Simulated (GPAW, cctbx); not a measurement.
## Bonding in monoclinic HfO2 as X-rays see it

Question: by how much does bonding change the X-ray structure factors of monoclinic HfO2, how firmly does DFT give the change, and what does a routine refinement make of it?

The start was typed in with rough parameters and relaxed. All numbers below are calculated.

### 1. Find the equilibrium geometry

The density hangs on the geometry, so cell and atoms are relaxed first, with the symmetry held. The cutoff is set higher than for the density because stress converges slowly with plane waves.

Settings: GPAW 26.7.0, PBE, 900 eV, 4×4×4 k-points, Fermi–Dirac width 0.05 eV, BFGS to 0.03 eV/Å.

```text
cell
1.0
     5.140000000    0.000000000    0.000000000
     0.000000000    5.190000000    0.000000000
    -0.878053263    0.000000000    5.247039400
Hf O
4 8
Direct
0.276000000 0.042000000 0.208000000
0.724000000 0.542000000 0.292000000
0.724000000 0.958000000 0.792000000
0.276000000 0.458000000 0.708000000
0.070000000 0.330000000 0.345000000
0.930000000 0.830000000 0.155000000
0.930000000 0.670000000 0.655000000
0.070000000 0.170000000 0.845000000
0.445000000 0.757000000 0.480000000
0.555000000 0.257000000 0.020000000
0.555000000 0.243000000 0.520000000
0.445000000 0.743000000 0.980000000
```

```console
$ OMP_NUM_THREADS=1 mpirun -n 8 gpaw python run.py > gpaw.log
```

```text
BFGS:    0     -113.433346        0.271674
BFGS:    1     -113.441744        0.250369
BFGS:    2     -113.450806        0.203223
BFGS:    3     -113.454772        0.170034
...
BFGS:    6     -113.464880        0.057376
BFGS:    7     -113.465552        0.041275
BFGS:    8     -113.465875        0.028578
cell  5.1627 5.2187 5.3433  90.00 99.57 90.00
volume 141.959 A^3, largest force 0.022 eV/A, largest stress 0.21 GPa
```

After 8 steps the volume has changed by +1.4 % and the energy by -0.033 eV; the largest stress left is 0.21 GPa. It took 14 min on 8 cores of Arm Neoverse N1 (shared host), peak memory 3.1 GiB.

Relaxed structure: P2_1/c (no. 14), a = 5.1627 Å, b = 5.2187 Å, c = 5.3433 Å, α = 90.00°, β = 99.57°, γ = 90.00°.

```csv
atom,mult.,x,y,z
Hf1,4,0.2764,0.0423,0.2073
O1,4,0.0693,0.3322,0.3455
O2,4,0.4489,0.7579,0.4796
```

### 2. Density and charge transfer

X-rays see the whole electron density, so the PAW density is rebuilt with its core regions. Subtracting spherical free atoms from the same code cancels the cores and leaves the deformation density Δρ, the part due to bonding.

Settings: PBE, 550 eV, 4×4×4 k-points, Fermi–Dirac width 0.05 eV; primitive cell of 12 atoms.

```console
$ OMP_NUM_THREADS=1 mpirun -n 8 gpaw python run.py > gpaw.log
```

```text
|iter:   1|       0s | -126.962690 | +0.19 |       |
|iter:   2|       5s | -122.703369 | -1.05 | -0.81 |
|iter:   3|      10s | -111.776111 | +0.34 | -0.86 |
...
|iter:   8|      35s | -111.909880c| -5.30 | -3.43 |
|iter:   9|      41s | -111.909884c| -6.15 | -3.96 |
|iter:  10|      46s | -111.909884c| -7.41c| -4.67c|
```

```text
grid (56, 60, 60)  electrons 352.000  moved by bonding 3.964 e
deformation density beyond 0.5 A of the nuclei: max 0.285, min -0.160 e/A^3
atom        x       y       z   Voronoi charge  moment
Hf1    0.2764  0.0423  0.2073      0.575       0.00
Hf2    0.7236  0.5423  0.2927      0.575       0.00
Hf3    0.7236  0.9577  0.7927      0.575       0.00
Hf4    0.2764  0.4577  0.7073      0.575       0.00
O 5    0.0693  0.3322  0.3455     -0.297       0.00
O 6    0.9307  0.8322  0.1545     -0.297       0.00
O 7    0.9307  0.6678  0.6545     -0.297       0.00
O 8    0.0693  0.1678  0.8455     -0.297       0.00
O 9    0.4489  0.7579  0.4796     -0.278       0.00
O 10   0.5511  0.2579  0.0204     -0.278       0.00
O 11   0.5511  0.2421  0.5204     -0.278       0.00
O 12   0.4489  0.7421  0.9796     -0.278       0.00
mean inner potential of superposed free atoms 23.008 V
total magnetic moment 0.000 muB
```

Deformation density in a plane through the shortest contact of the Hf atom at the origin, in 0.01 e/Å³ (clipped at ±99); x from -1.6 to 3.7 Å, y from 2.4 down to -2.4 Å:

```text
 -3  -2   2   9   .   .  13   6   0  -2  -3  -4  -3   1   7   9
 -3  -2   2   9   .   .   .   6   1  -2  -3  -3  -3  -1   5  10
 -3  -2   1   9  24  24  16   5  -1  -2  -3  -3  -5  -5  -3   1
 -2  -3  -3   2  12  15   7  -1  -2  -2  -1  -1  -4  -8  -9  -6
  3  -3  -8 -10  -4  -3  -9  -7  -1   4   6   8   7  -4 -11 -10
 10   2  -7  -3   .   .  -9  -7   9  19   .   .  21   6  -8  -8
 12   3  -2   9   .   .  -2  -1  16  26   .   .  19   8  -4  -4
  5  -3  -8  -1   .   .  -6  -7   8  18   .   .  13   3  -3  -1
 -3  -6  -9 -10  -3  -3 -11  -8  -2   4   7   8   4  -2  -4  -2
 -4  -5  -5  -5  -5  -5  -5  -5  -3  -2  -1  -2  -3  -5  -5  -3
 -3  -3  -3  -2  -2  -2  -2  -3  -4  -4  -4  -3  -3  -3  -3  -3
 -2  -3  -2  -2  -2  -2  -3  -4  -5  -5  -3   2   6   6   4  -1
 -2  -3  -3  -3  -5  -7  -7  -7  -9  -6   2  10  15  13  11   4
```

Atoms in or within 0.15 Å of the plane: Hf (0.0, 0.0), O (2.1, 0.0), O (0.1, 2.1) Å. Dots mark points within about 0.45 Å of a nucleus; large values next to them are atomic features.

O gains most (-0.29 e) and Hf loses most (+0.57 e), in averages over each element's sites, as electronegativity suggests. Such charges fall far short of formal ones, since overlapping free atoms already put density on their neighbours. Along the shortest contact from the Hf atom at the map's origin, Hf–O at 2.06 Å, Δρ is +0.06 e/Å³ at the midpoint and highest, +0.28, 1.47 Å from Hf (points within 0.5 Å of a nucleus left out): little sits at the middle, as in a polar contact, whose build-up shifts to the more electronegative atom. At the midpoints of other shortest contacts it is -0.01 (O–O, 2.55 Å) and -0.02 (Hf–Hf, 3.34 Å) e/Å³. Point values carry grid noise of about 0.01 e/Å³. The run needed 10 iterations, 72 s.

### 3. Structure factors

The Fourier components of Δρ, added to those of the free atoms, give the static X-ray structure factors; the Mott–Bethe relation turns them into the Fourier components V of the potential that fast electrons feel.

```text
static structure factors of the conventional cell: F in electrons, V (Mott-Bethe) in volts
   h  k  l      d  |F| table  |F| free   |F| DFT   change   |V| free  |V| DFT  change %
   1  0  0  5.0908    46.003    45.994    45.863   -0.131     2.374    2.484      4.6
   0  1  1  3.7078    73.104    73.064    73.414    0.350     3.560    3.405     -4.4
   1  1  0  3.6441    68.996    68.983    69.001    0.018     3.151    3.143     -0.2
  -1  1  1  3.1794   226.638   226.551   226.506   -0.045     9.688    9.703      0.1
   1  1  1  2.8430   228.632   228.549   227.566   -0.983     8.570    8.826      3.0
   0  0  2  2.6345   197.511   197.395   196.399   -0.996     6.875    7.099      3.2
   0  2  0  2.6094   176.983   176.994   174.511   -2.484     5.045    5.591     10.8
   2  0  0  2.5454   198.259   198.208   195.917   -2.291     5.833    6.312      8.2
  -1  0  2  2.5168   118.743   118.808   116.256   -2.552     2.518    3.040     20.7
   0  1  2  2.3518    20.223    20.250    19.497   -0.753     0.117    0.252    114.4
   0  2  1  2.3383   101.681   101.594   100.692   -0.902     2.859    3.019      5.6
   1  2  0  2.3221    23.701    23.712    23.097   -0.614     0.324    0.431     33.0
   2  1  0  2.2878     6.453     6.318     7.856    1.538     1.600    1.341    -16.2
  -1  1  2  2.2669    36.351    36.339    35.586   -0.753     0.699    0.824     17.9
```

The largest X-ray change is -2.55 e on -1 0 2, 2.1 % of |F|. For electrons V goes as (Z − F)/g², so a change of F counts against Z − F, which is small at low angle and wherever the atoms' terms cancel: |V| of 012 moves by +114.4 % (0.12 to 0.25 V) against -3.7 % in |F|. The last three rows still change by up to 1.54 e; the table stops while the angles are still low. The tabulated Hartree–Fock atoms differ from the free DFT atoms by up to 0.14 e, so the choice of reference atom matters too.

### 4. The functional ladder

The same geometry is run with other functionals, to see whether the bonding signal is larger than the spread between approximations. Free atoms are LDA for LDA and PBE otherwise; meta-GGAs and hybrids keep PBE cores. Any other changed setting is in the row's label.

| run | ΔF -1 0 2 (e) | ΔF 020 (e) | ΔF 200 (e) | q(O) (e) | moved (e) | time |
| --- | --- | --- | --- | --- | --- | --- |
| PBE | -2.552 | -2.484 | -2.291 | -0.287 | 3.964 | 72 s |
| LDA | -2.424 | -2.377 | -2.192 | -0.279 | 3.757 | 69 s |
| RPBE | -2.611 | -2.533 | -2.334 | -0.292 | 4.068 | 70 s |
| r2SCAN | -2.682 | -2.607 | -2.399 | -0.308 | 4.270 | 8.2 min |
| PBE 300 eV | -2.052 | -2.057 | -1.879 | -0.264 | 4.544 | 40 s |
| PBE 750 eV | -2.548 | -2.490 | -2.300 | -0.287 | 4.009 | 2.2 min |
| PBE 2×2×2 | -2.557 | -2.486 | -2.291 | -0.287 | 3.970 | 32 s |
| PBE 150 eV (unsound) | +1.106 | +0.700 | +0.777 | -0.185 | 9.318 | 21 s |

At the base's settings ΔF(-1 0 2) spans -2.682 to -2.424 e, a spread of 10 % of the PBE value; over the three listed reflections the spread is at most 10 %, so sign and size hold across the functionals. The run marked unsound (cutoff far too low) misses ΔF(-1 0 2) by 3.658 e. Times are from shared hosts.

### 5. Refining ordinary atoms against data with bonding

Routine crystallography fits spherical atoms. To see the bias, intensities are simulated from tabulated atoms plus the DFT change ΔF, so that bonding alone can misfit (6320 reflections of the full sphere, merged to the counts below, to 0.45 Å, 1 % proportional noise plus counting noise, assumed isotropic U as listed, Δρ smeared by the mean U) and refined with cctbx over different ranges.

```
                    range  data      R1  GooF  U Hf1 (true 0.0067)  U O1 (true 0.0139)  U O2 (true 0.0139)  largest shift (Å)  Δρ max, min (e/Å³)
                 all data  1634  0.0059  0.99               0.0067              0.0139              0.0138             0.0021         0.68, -0.59
 low resolution, d > 0.84   250  0.0047  1.28               0.0067              0.0139              0.0135             0.0030         0.31, -0.34
     high order, d < 0.75  1285  0.0067  0.93               0.0067              0.0139              0.0139             0.0016         0.50, -0.50
occupancies free, d > 0.7   438  0.0046  1.07               0.0067              0.0157              0.0152             0.0031         0.35, -0.38
```

With all data GooF is 0.99, so at this noise the bonding hardly shows; the top residual peak, near noise level, lies 0.38 Å from O and 1.72 Å from Hf. No U is off by more than 3 s.u. at low resolution. With Hf1 held at 1 and the scale free, the other occupancies refine to O1 1.044(0.006) and O2 1.043(0.007), on sites that are all full: they absorb part of the misfit, and only ratios to the fixed site mean anything.

### 6. Answer

Bonding moves 3.96 e in the primitive cell of monoclinic HfO2 and changes the structure factors of the conventional cell in the table above by at most 2.55 e (-1 0 2, 2.1 %), and among reflections above 2 % of the strongest by up to 24.3 % (210). The shortest bond, Hf–O, has Δρ = +0.06 e/Å³ at its midpoint, low for a shared bond; with the charge transfer this is a polar contact. At the base's settings ΔF(-1 0 2) spans -2.682 to -2.424 e, a spread of 10 % of the PBE value; over the three listed reflections the spread is at most 10 %, so sign and size hold across the functionals. With all data GooF is 0.99, so at this noise the bonding hardly shows. Limits: static density, frozen cores, no spin–orbit coupling.

[Outputs are excerpts: Python notices, other lines and further rows are left out; steps that failed or that the build refused (PBEsol, TPSS) are not shown.]

[Logs are printed without paths, hosts, clocks, repeated set-up lines and the standing remarks that a program may print on its own settings, such as how far it seeks lower states.]
